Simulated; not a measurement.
**Minibands of CdS/CdSe superlattices**

Wanted: band edges and complex bands along the stacking of CdS/CdSe. The crystals are CdS zinc blende(001) and CdSe zinc blende(001), on a common net of side 4.292 Å (+2.2 % and -2.1 % against typed lattice constants near PBE's). Layer spacings come from each crystal relaxed along the normal on that net, and the joins take bond lengths estimated from both crystals. The stacks are then relaxed. The first steps treat the bulk crystals alone. r2SCAN has lattice constants of its own, so the true strain differs.

Calculated with an electronic-structure code; r2SCAN DFT, plane waves, PAW files, in the first sound run; inputs show where later runs differ.

This is a report of a sequence of runs, with most program output left out.

### 1. Set-up

The structure is tetragonal, space group I-4m2 (No. 119). Conventional cell: a = 4.292 Å, b = 4.292 Å, c = 5.849 Å, α = 90.00°, β = 90.00°, γ = 90.00°. Cd has 4 S at 2.60 Å nearest. Nearest to S lie 4 Cd at 2.60 Å. Farther neighbours and most contacts between anions are not listed.

### 2. Relaxing along the normal, strain 0.0219, crystal CdS zinc blende(001)

The crystal is held to the common net and relaxed along the normal.

File input.yaml:

```yaml
crystal:
  lattice:
    - [4.292, 0.0, 0.0]
    - [0.0, 4.292, 0.0]
    - [0.0, 0.0, 5.8491367732]
  atoms:
    - { symbol: Cd, position: [0.0, 0.0, 0.0] }
    - { symbol: S, position: [0.5, 0.0, 0.25] }
    - { symbol: Cd, position: [0.5, 0.5, 0.5] }
    - { symbol: S, position: [0.0, 0.5, 0.75] }
kpoints:
  mp_grid: { grid: [6, 6, 4] }
scf:
  occupations: { method: fixed }
  max_iter: 120
hamiltonian:
  xc: r2scan
output: {}
relax:
  f_tol: 0.01
  max_steps: 40
  cell: { fix: [a, b, angles] }
```

Run with:

```console
dft run input.yaml --threads 4 --pin off --max-ram 10240MiB --backend cpu --events-out ev --progress --plain --runs-dir out
```

It took 16 s on 4 threads of Arm Neoverse V2, shared host; peak memory 0.56 GiB.

Step by step:

| step | energy less that of the first step (eV) | largest force component (eV/Å) | pressure (GPa) | volume (Å³) |
| --- | --- | --- | --- | --- |
| 1 | 0.0000 | 0.0000 | -3.18 | 107.75 |
| 2 | -0.0421 | 0.0000 | -1.32 | 103.62 |
| 3 | -0.0436 | 0.0000 | -0.88 | 102.74 |
| 4* | -0.0424 | 0.0000 | -0.89 | 102.74 |

Relaxation steps marked * repeat the geometry before them on a plane-wave basis chosen anew for their cell, so energy and pressure can jump there.

The run keeps the 16 symmetry operations that it works with, so distortions that break them were not tested.

| conventional cell, symmetrised | before | after | change |
| --- | --- | --- | --- |
| a (Å) | 4.292 | 4.292 | +0.0 % |
| b (Å) | 4.292 | 4.292 | +0.0 % |
| c (Å) | 5.849 | 5.577 | -4.7 % |
| volume (Å³/atom) | 26.94 | 25.68 | -4.7 % |

Final coordinates:

```xyz
4
Lattice="4.2920 0.0000 0.0000 0.0000 4.2920 0.0000 0.0000 0.0000 5.5770" Properties=species:S:1:pos:R:3 pbc="T T T"
Cd    0.0000    0.0000    0.0000
S     2.1460    0.0000    1.3943
Cd    2.1460    2.1460    2.7885
S     0.0000    2.1460    4.1828
```

This step gave:

- free energy: -18351.1913 eV
- Fermi energy: 6.293 eV
- pressure: -0.8913 GPa

The cell shrank by 4.7 % in volume.

### 3. Band edges, strain 0.0219, crystal CdS zinc blende(001)

The band edges of this cell are searched, off the mesh as well.

input.yaml, as its differences from that of step 2:

```diff
@@ -4,3 +4,3 @@
     - [0.0, 4.292, 0.0]
-    - [0.0, 0.0, 5.8491367732]
+    - [0.0, 0.0, 5.577037831]
   atoms:
@@ -12,2 +12,3 @@
   mp_grid: { grid: [6, 6, 4] }
+  band_path: { path: [VBM, CBM], npoints: 24 }
 scf:
@@ -17,6 +18,7 @@
   xc: r2scan
-output: {}
-relax:
-  f_tol: 0.01
-  max_steps: 40
-  cell: { fix: [a, b, angles] }
+output:
+  eigenvalues: true
+checkpoint:
+  write: CdS.run
+  compress: false
+  write_wavefunctions: false
```

The job ended after 14 s (4 threads; peak memory 0.54 GiB).

This step gave:

* gap on the k-mesh: 1.366 eV
* gap on path: 1.366 eV, by band count; negative where bands overlap
* edge places on path: 0, 0 1/A along the path

Levels at VBM (eV): -7.98, -7.82, -7.69, -7.69, -7.57, -7.55, -7.47, -7.03, -3.60, -2.13, -2.13, -0.22, -0.22, 0.00, 1.37, 3.61, 4.09, 6.98, 6.98, 6.98.

The searched edges give 1.37 eV, as on the mesh.

### 4. Relaxing along the normal, strain -0.021, crystal CdSe zinc blende(001)

System of this step: CdSe. The structure is tetragonal, space group I-4m2 (No. 119). The conventional cell has a = 4.292 Å, b = 4.292 Å, c = 6.291 Å, α = 90.00°, β = 90.00°, γ = 90.00°. Nearest to Cd lie 4 Se at 2.66 Å. Nearest to Se lie 4 Cd at 2.66 Å. Farther neighbours and most contacts between anions are not listed.

File input.yaml:

```yaml
crystal:
  lattice:
    - [4.292, 0.0, 0.0]
    - [0.0, 4.292, 0.0]
    - [0.0, 0.0, 6.2911367732]
  atoms:
    - { symbol: Cd, position: [0.0, 0.0, 0.0] }
    - { symbol: Se, position: [0.5, 0.0, 0.25] }
    - { symbol: Cd, position: [0.5, 0.5, 0.5] }
    - { symbol: Se, position: [0.0, 0.5, 0.75] }
kpoints:
  mp_grid: { grid: [6, 6, 4] }
scf:
  occupations: { method: fixed }
  max_iter: 120
hamiltonian:
  xc: r2scan
output: {}
relax:
  f_tol: 0.01
  max_steps: 40
  cell: { fix: [a, b, angles] }
```

Run time: 20 s. Hardware: 4 threads; peak memory 0.64 GiB.

The steps of the relaxation:

| step | energy less that of the first step (eV) | largest force component (eV/Å) | pressure (GPa) | volume (Å³) |
| --- | --- | --- | --- | --- |
| 1 | 0.0000 | 0.0000 | -0.26 | 115.89 |
| 2 | -0.0030 | 0.0000 | 0.35 | 114.57 |
| 3 | -0.0030 | 0.0000 | 0.31 | 114.67 |
| 4* | -0.0028 | 0.0000 | 0.31 | 114.67 |

Relaxation steps marked * repeat the geometry before them on a plane-wave basis chosen anew for their cell, so energy and pressure can jump there.

The run keeps the 16 symmetry operations that it works with, so distortions that break them were not tested.

| conventional cell, symmetrised | before | after | change |
| --- | --- | --- | --- |
| a (Å) | 4.292 | 4.292 | +0.0 % |
| b (Å) | 4.292 | 4.292 | +0.0 % |
| c (Å) | 6.291 | 6.225 | -1.1 % |
| volume (Å³/atom) | 28.97 | 28.67 | -1.1 % |

The relaxed structure:

```xyz
4
Lattice="4.2920 0.0000 0.0000 0.0000 4.2920 0.0000 0.0000 0.0000 6.2248" Properties=species:S:1:pos:R:3 pbc="T T T"
Cd    0.0000    0.0000    0.0000
Se    2.1460    0.0000    1.5562
Cd    2.1460    2.1460    3.1124
Se    0.0000    2.1460    4.6686
```

Numbers from this step:

- free energy: -27495.6667 eV
- Fermi energy: 6.934 eV
- pressure: 0.3075 GPa

The cell shrank by 1.1 % in volume.

### 5. The bulk crystal and its band edges, strain -0.021, crystal CdSe zinc blende(001)

The band edges of the next crystal.

input.yaml, as its differences from that of step 4:

```diff
@@ -4,3 +4,3 @@
     - [0.0, 4.292, 0.0]
-    - [0.0, 0.0, 6.2911367732]
+    - [0.0, 0.0, 6.2247503953]
   atoms:
@@ -12,2 +12,3 @@
   mp_grid: { grid: [6, 6, 4] }
+  band_path: { path: [VBM, CBM], npoints: 24 }
 scf:
@@ -17,6 +18,7 @@
   xc: r2scan
-output: {}
-relax:
-  f_tol: 0.01
-  max_steps: 40
-  cell: { fix: [a, b, angles] }
+output:
+  eigenvalues: true
+checkpoint:
+  write: CdSe.run
+  compress: false
+  write_wavefunctions: false
```

Elapsed: 22 s, on 4 threads; peak memory 0.61 GiB.

This step gave:

| Quantity | Value |
| --- | --- |
| gap on the k-mesh | 1.023 eV |
| gap on path | 1.023 eV, by band count; negative where bands overlap |

Levels at VBM (eV): -7.95, -7.91, -7.91, -7.79, -7.79, -7.74, -7.46, -4.11, -1.77, -1.77, -0.08, 0.00, 0.00, 1.02, 3.53, 4.27, 6.46, 6.46, 6.47.

The searched edges give 1.02 eV, as on the mesh.

### 6. Relaxing the interfaces, stack CdS 2 / CdSe 6, atomic layers of each crystal 2×6

System of this step: CdS (2) / CdSe (6). The cell holds 8 atoms: 4 Cd, 1 S and 3 Se. Its edges and angles: a = 4.292 Å, b = 4.292 Å, c = 12.121 Å, α = 90.0°, β = 90.0°, γ = 90.0°. Regions: 0: CdS, 2 atoms (1 Cd and 1 S); 1: CdSe, 6 atoms (3 Cd and 3 Se). The structure's axis is c.

The stack is relaxed at a fixed cell, since the spacings at the joins were only estimated. The total length stays as laid.

File input.yaml:

```yaml
crystal:
  lattice:
    - [4.292, 0.0, 0.0]
    - [0.0, 4.292, 0.0]
    - [0.0, 0.0, 12.1205407433]
  atoms:
    - { symbol: Cd, position: [0.0, 0.0, 0.0] }
    - { symbol: S, position: [0.5, 0.0, 0.1150327768] }
    - { symbol: Cd, position: [0.5, 0.5, 0.2255892568] }
    - { symbol: Se, position: [0.0, 0.5, 0.3539818452] }
    - { symbol: Cd, position: [0.0, 0.0, 0.4823744336] }
    - { symbol: Se, position: [0.5, 0.0, 0.610767022] }
    - { symbol: Cd, position: [0.5, 0.5, 0.7391596104] }
    - { symbol: Se, position: [0.0, 0.5, 0.8675521988] }
kpoints:
  mp_grid: { grid: [6, 6, 2] }
scf:
  occupations: { method: fixed }
  max_iter: 120
hamiltonian:
  xc: r2scan
output:
  eigenvalues: false
  forces: true
relax:
  f_tol: 0.02
  max_steps: 40
```

Elapsed: 66 s, on 4 threads; peak memory 1.2 GiB.

Relaxation path:

| step | energy less that of the first step (eV) | largest force component (eV/Å) |
| --- | --- | --- |
| 1 | 0.0000 | 0.2571 |
| 2 | -0.0094 | 0.1867 |
| 3 | -0.0145 | 0.0236 |
| 4 | -0.0146 | 0.0048 |

The run keeps the 4 symmetry operations that it works with, so distortions that break them were not tested.

The atoms that moved most (Å):

| atom | dx | dy | dz | length |
| --- | --- | --- | --- | --- |
| Cd1 | 0.000 | 0.000 | -0.047 | 0.047 |
| S2 | 0.000 | 0.000 | -0.039 | 0.039 |
| Cd3 | 0.000 | 0.000 | 0.023 | 0.023 |
| Se4 | 0.000 | 0.000 | 0.018 | 0.018 |
| Cd5 | 0.000 | 0.000 | 0.013 | 0.013 |
| Se6 | 0.000 | 0.000 | 0.013 | 0.013 |
| Cd7 | 0.000 | 0.000 | 0.011 | 0.011 |
| Se8 | 0.000 | 0.000 | 0.008 | 0.008 |

This step gave:

```yaml
free_energy: -50419.0859 eV
fermi_energy: 6.765 eV
```

The largest force component on a free atom ends at 0.0048 eV/Å.

### 7. Band edges of the superlattice, atomic layers of each crystal 2×6

The band edges of this cell are searched, off the mesh as well. The next step's energy window follows from its gap.

File input.yaml:

```yaml
crystal:
  lattice:
    - [4.292, 0.0, 0.0]
    - [0.0, 4.292, 0.0]
    - [0.0, 0.0, 12.1205407433]
  atoms:
    - { symbol: Cd, position: [0.0, 0.0, -0.0039084007] }
    - { symbol: S, position: [0.5, 0.0, 0.1118341602] }
    - { symbol: Cd, position: [0.5, 0.5, 0.2275231113] }
    - { symbol: Se, position: [0.0, 0.5, 0.355469967] }
    - { symbol: Cd, position: [0.0, 0.0, 0.483469016] }
    - { symbol: Se, position: [0.5, 0.0, 0.6118280579] }
    - { symbol: Cd, position: [0.5, 0.5, 0.7400548071] }
    - { symbol: Se, position: [0.0, 0.5, 0.8681864247] }
kpoints:
  mp_grid: { grid: [6, 6, 2] }
  band_path: { path: [VBM, CBM], npoints: 24 }
scf:
  occupations: { method: fixed }
  max_iter: 120
hamiltonian:
  xc: r2scan
output:
  eigenvalues: true
  write_potential: true
  write_density: true
  volumetric_format: npy
  elf: true
```

Wall time 2.1 min (4 threads); peak memory 1.7 GiB; 8.3 min of CPU time.

Numbers from this step:

```
gap on the k-mesh : 1.126 eV
gap on path       : 1.126 eV, by band count; negative where bands overlap
```

Levels at VBM (eV): -7.98, -7.98, -7.97, -7.97, -7.94, -7.92, -7.89, -7.83, -7.83, -7.73, -7.72, -7.71, -7.69, -7.69, -7.68, -7.65, -7.32, -3.97, -2.45, -2.41, -1.90, -1.90, -1.12, -1.12, -0.89, -0.89, -0.04, 0.00, 0.00, 1.13, 3.56, 3.70, 3.71, 4.23, 4.77, 4.83, 6.61, 6.61, 6.62.

Valence density in the ca plane at fractional y = 0.000, with atoms of Cd and S and Se within 0.2 Å of it. It is the smooth field of the valence electrons, not physical close to the nuclei.

Values in e/Å³, 7 rows by 16 columns, each cell a mean:
```
 8  0  0  0  0  0  1  9  6  0  0  0  0  0  0  7
 1  0  0  0  0  0  0  1  1  0  0  0  0  0  0  0
 0  1  1  0  0  0  0  0  0  5  4  0  0  0  0  0
 0  1  1  0  0  0  0  0  1 16 11  0  0  0  0  0
 0  1  1  0  0  0  0  0  0  2  1  0  0  0  0  0
 2  0  0  0  0  0  0  2  1  0  0  0  0  0  0  1
13  1  0  0  0  0  1 14  9  0  0  0  0  0  0 10
```
Columns run along c (12.1 Å), rows up along a (4.3 Å). Atoms in or near the plane, at fractional coordinates: Cd at (0.00, 0.00), S at (0.11, 0.50), Cd at (0.48, 0.00), Se at (0.61, 0.50).

Electrostatic potential energy in the ca plane at fractional y = 0.000, with atoms of Cd and S and Se within 0.2 Å of it. With pseudopotentials it is smooth inside the atoms' cores, unlike the true potential.

Values in eV, 7 rows by 16 columns, each cell a mean:
```
-18   2  11  12  12  11   1 -18 -15   5  11  12  12  11   5 -16
 -1   5   8  12  12  11   8  -1   1   3   6  11  12  12   9   1
  6 -18 -15   9  12  12  11  10   4  -8  -8   7  12  12  11  10
  3 -23 -21   7  12  12  11  11   1  -3  -5   5  11  12  12  11
  6 -10  -7  10  12  12  10   9   5  -7  -6   9  12  12  11   9
 -7   6  10  12  12  11   6  -7  -5   6   9  12  12  12   8  -5
-20   0  11  12  12  11  -1 -21 -18   4  11  12  12  11   3 -19
```
Columns run along c (12.1 Å; values clipped at the 3rd and 97th percentile), rows up along a (4.3 Å). Atoms in or near the plane, at fractional coordinates: Cd at (0.00, 0.00), S at (0.11, 0.50), Cd at (0.48, 0.00), Se at (0.61, 0.50).

ELF in the ca plane at fractional y = 0.000, with atoms of Cd and S and Se within 0.2 Å of it. It is the smooth field of the valence electrons, not physical close to the nuclei.

Values, 7 rows by 16 columns, each cell a mean:
```
0.55 0.20 0.15 0.04 0.01 0.06 0.22 0.57 0.47 0.20 0.20 0.05 0.01 0.04 0.16 0.51
0.25 0.57 0.65 0.28 0.02 0.03 0.13 0.23 0.27 0.63 0.67 0.34 0.03 0.03 0.10 0.22
0.64 0.72 0.71 0.61 0.09 0.01 0.04 0.18 0.64 0.67 0.68 0.62 0.12 0.01 0.03 0.14
0.77 0.42 0.52 0.70 0.12 0.01 0.02 0.24 0.73 0.42 0.51 0.68 0.16 0.01 0.01 0.19
0.49 0.80 0.77 0.53 0.06 0.02 0.07 0.16 0.53 0.75 0.73 0.56 0.09 0.02 0.05 0.13
0.29 0.38 0.50 0.17 0.02 0.04 0.16 0.33 0.27 0.47 0.55 0.22 0.02 0.03 0.12 0.30
0.65 0.20 0.08 0.02 0.01 0.06 0.23 0.67 0.55 0.17 0.10 0.02 0.01 0.05 0.17 0.59
```
Columns run along c (12.1 Å), rows up along a (4.3 Å). Atoms in or near the plane, at fractional coordinates: Cd at (0.00, 0.00), S at (0.11, 0.50), Cd at (0.48, 0.00), Se at (0.61, 0.50).

The searched edges give 1.13 eV, as on the mesh.

### 8. Minibands and complex bands along the stacking, atomic layers of each crystal 2×6, gap between the searched band edges 1.12618 eV

This step: r2SCAN DFT, plane waves, PAW files; complex bands by layer matching along the plane's normal.

The whole cell is now the period, so open channels are minibands and Im kz is the decay through the stack.

input.yaml, as its differences from that of step 7:

```diff
@@ -16,3 +16,2 @@
   mp_grid: { grid: [6, 6, 2] }
-  band_path: { path: [VBM, CBM], npoints: 24 }
 scf:
@@ -24,5 +23,6 @@
   eigenvalues: true
-  write_potential: true
-  write_density: true
-  volumetric_format: npy
-  elf: true
+  transmission:
+    leads: [[0, 0]]
+    kpoints: [[0.0, 0.0], [0.5, 0.0]]
+    e_range: [-1.5, 2.63]
+    de: 0.06
```

It took 47 s on 4 threads; peak memory 1.5 GiB.

This step gave:

```
decay constant at the filling level, zone centre          : 0.09109 Å⁻¹
decay constant at the filling level, slowest listed point : 0.0911 Å⁻¹
```

Lower lead, k parallel (0, 0); values up to 1.487 1/Å, a degenerate pair printed once or twice; energies at which all values exceed this have no row. Table of Im kz of the slowest decaying states by energy, zero at the highest filled level on the SCF mesh:

| energy (eV) | decay 1 (Å⁻¹) | decay 2 (Å⁻¹) | decay 3 (Å⁻¹) | decay 4 (Å⁻¹) |
| --- | --- | --- | --- | --- |
| -1.50 | 0.0503 | 0.0505 | 1.16 | 1.42 |
| -1.32 | 1.15 | 1.41 | 1.41 | - |
| -1.20 | 1.15 | 1.41 | 1.41 | - |
| -1.02 | 0.044 | 0.0440 | 1.14 | 1.40 |
| -0.84 | 1.12 | 1.39 | 1.39 | - |
| -0.66 | 1.11 | 1.38 | 1.38 | 1.48 |
| -0.54 | 1.09 | 1.37 | 1.37 | 1.47 |
| -0.36 | 0.0398 | 0.0398 | 1.07 | 1.36 |
| -0.18 | 1.05 | 1.35 | 1.35 | 1.47 |
| -0.06 | 1.02 | 1.05 | 1.34 | 1.34 |
| 0.00 | 0.00284 | 0.0110 | 0.0318 | 0.987 |
| 0.12 | 0.0628 | 0.151 | 0.152 | 0.949 |
| 0.30 | 0.0831 | 0.232 | 0.232 | 0.905 |
| 0.48 | 0.0907 | 0.285 | 0.285 | 0.868 |
| 0.60 | 0.0906 | 0.312 | 0.312 | 0.845 |
| 0.78 | 0.0828 | 0.347 | 0.347 | 0.812 |
| 0.96 | 0.0631 | 0.374 | 0.375 | 0.780 |
| 1.14 | 0.398 | 0.398 | 0.749 | 0.950 |
| 1.26 | 0.411 | 0.411 | 0.729 | 0.932 |
| 1.44 | 0.428 | 0.428 | 0.698 | 0.905 |
| 1.62 | 0.443 | 0.443 | 0.668 | 0.876 |
| 1.74 | 0.451 | 0.451 | 0.647 | 0.857 |
| 1.92 | 0.462 | 0.462 | 0.614 | 0.827 |
| 2.10 | 0.471 | 0.471 | 0.581 | 0.796 |
| 2.28 | 0.478 | 0.478 | 0.546 | 0.764 |
| 2.40 | 0.482 | 0.482 | 0.521 | 0.743 |
| 2.58 | 0.482 | 0.486 | 0.486 | 0.709 |

Lower lead, k parallel (0, 0). Table of Re kz of states that move upwards by energy, zero at the highest filled level on the SCF mesh:

| energy (eV) | channel 1 (Å⁻¹) | channel 2 (Å⁻¹) | channel 3 (Å⁻¹) |
| --- | --- | --- | --- |
| -1.50 | 0.187 | - | - |
| -1.38 | -0.161 | -0.161 | 0.210 |
| -1.26 | -0.0956 | -0.0954 | 0.232 |
| -1.14 | -0.0292 | -0.0288 | 0.256 |
| -1.08 | -0.253 | - | - |
| -0.96 | -0.230 | - | - |
| -0.84 | -0.207 | 0.0470 | 0.0472 |
| -0.72 | -0.184 | 0.101 | 0.101 |
| -0.60 | -0.161 | 0.152 | 0.152 |
| -0.48 | -0.137 | 0.207 | 0.207 |
| -0.42 | -0.125 | - | - |
| -0.30 | -0.0990 | - | - |
| -0.18 | -0.204 | -0.203 | -0.0697 |
| -0.06 | -0.112 | -0.111 | -0.0273 |
| 0.00 | - | - | - |
| 0.06 | - | - | - |
| 0.18 | - | - | - |
| 0.24 | - | - | - |
| 0.36 | - | - | - |
| 0.48 | - | - | - |
| 0.60 | - | - | - |
| 0.72 | - | - | - |
| 0.84 | - | - | - |
| 0.90 | - | - | - |
| 1.02 | - | - | - |
| 1.14 | 0.0198 | - | - |
| 1.26 | 0.0643 | - | - |
| 1.38 | 0.0923 | - | - |
| 1.50 | 0.117 | - | - |
| 1.56 | 0.128 | - | - |
| 1.68 | 0.150 | - | - |
| 1.80 | 0.171 | - | - |
| 1.92 | 0.191 | - | - |
| 2.04 | 0.211 | - | - |
| 2.16 | 0.231 | - | - |
| 2.22 | 0.241 | - | - |
| 2.34 | - | - | - |
| 2.46 | -0.238 | - | - |
| 2.58 | -0.218 | - | - |

Lower lead, k parallel (0.5, 0); values up to 1.487 1/Å, a degenerate pair printed once or twice; energies at which all values exceed this have no row. The Im kz of the slowest decaying states by energy, zero at the highest filled level on the SCF mesh:

| energy (eV) | decay 1 (Å⁻¹) | decay 2 (Å⁻¹) | decay 3 (Å⁻¹) | decay 4 (Å⁻¹) |
| --- | --- | --- | --- | --- |
| -1.380 | 0.00644 | 0.767 | 0.849 | 1.48 |
| -1.200 | 0.581 | 0.789 | 1.48 | - |
| -1.020 | 0.651 | 0.712 | - | - |
| -0.780 | 0.533 | 0.633 | - | - |
| -0.600 | 0.110 | 0.120 | 0.255 | 0.516 |
| -0.420 | 0.161 | 0.167 | 0.563 | 0.686 |
| -0.180 | 0.204 | 0.208 | 0.669 | 0.753 |
| 0.000 | 0.227 | 0.229 | 0.710 | 0.780 |
| 0.180 | 0.244 | 0.245 | 0.737 | 0.798 |
| 0.420 | 0.261 | 0.261 | 0.760 | 0.813 |
| 0.600 | 0.269 | 0.270 | 0.771 | 0.820 |
| 0.780 | 0.274 | 0.277 | 0.779 | 0.824 |
| 1.020 | 0.276 | 0.281 | 0.785 | 0.826 |
| 1.200 | 0.275 | 0.281 | 0.787 | 0.826 |
| 1.380 | 0.271 | 0.279 | 0.786 | 0.824 |
| 1.620 | 0.262 | 0.272 | 0.784 | 0.819 |
| 1.800 | 0.252 | 0.263 | 0.781 | 0.815 |
| 1.980 | 0.238 | 0.252 | 0.776 | 0.809 |
| 2.220 | 0.213 | 0.230 | 0.768 | 0.800 |
| 2.400 | 0.188 | 0.209 | 0.761 | 0.792 |

At the listed wavevectors the last open channel is at -0.06 eV and the next at +1.14 eV on the grid. At +0.54 eV, the grid energy nearest the filling level (the middle of the gap on the SCF mesh), the slowest state at the listed wavevectors decays with κ = 0.0911 Å⁻¹, its amplitude falling by e over 11 Å.

[end of part 1 of 2]

[Logs are printed without paths, hosts, clocks, repeated set-up lines and the standing remarks that a program may print on its own settings, such as how far it seeks lower states.]

[Hosts, paths, dates, database ids (printed as entryN), source tags and the programs' standing remarks are cut or masked in the printed files.]
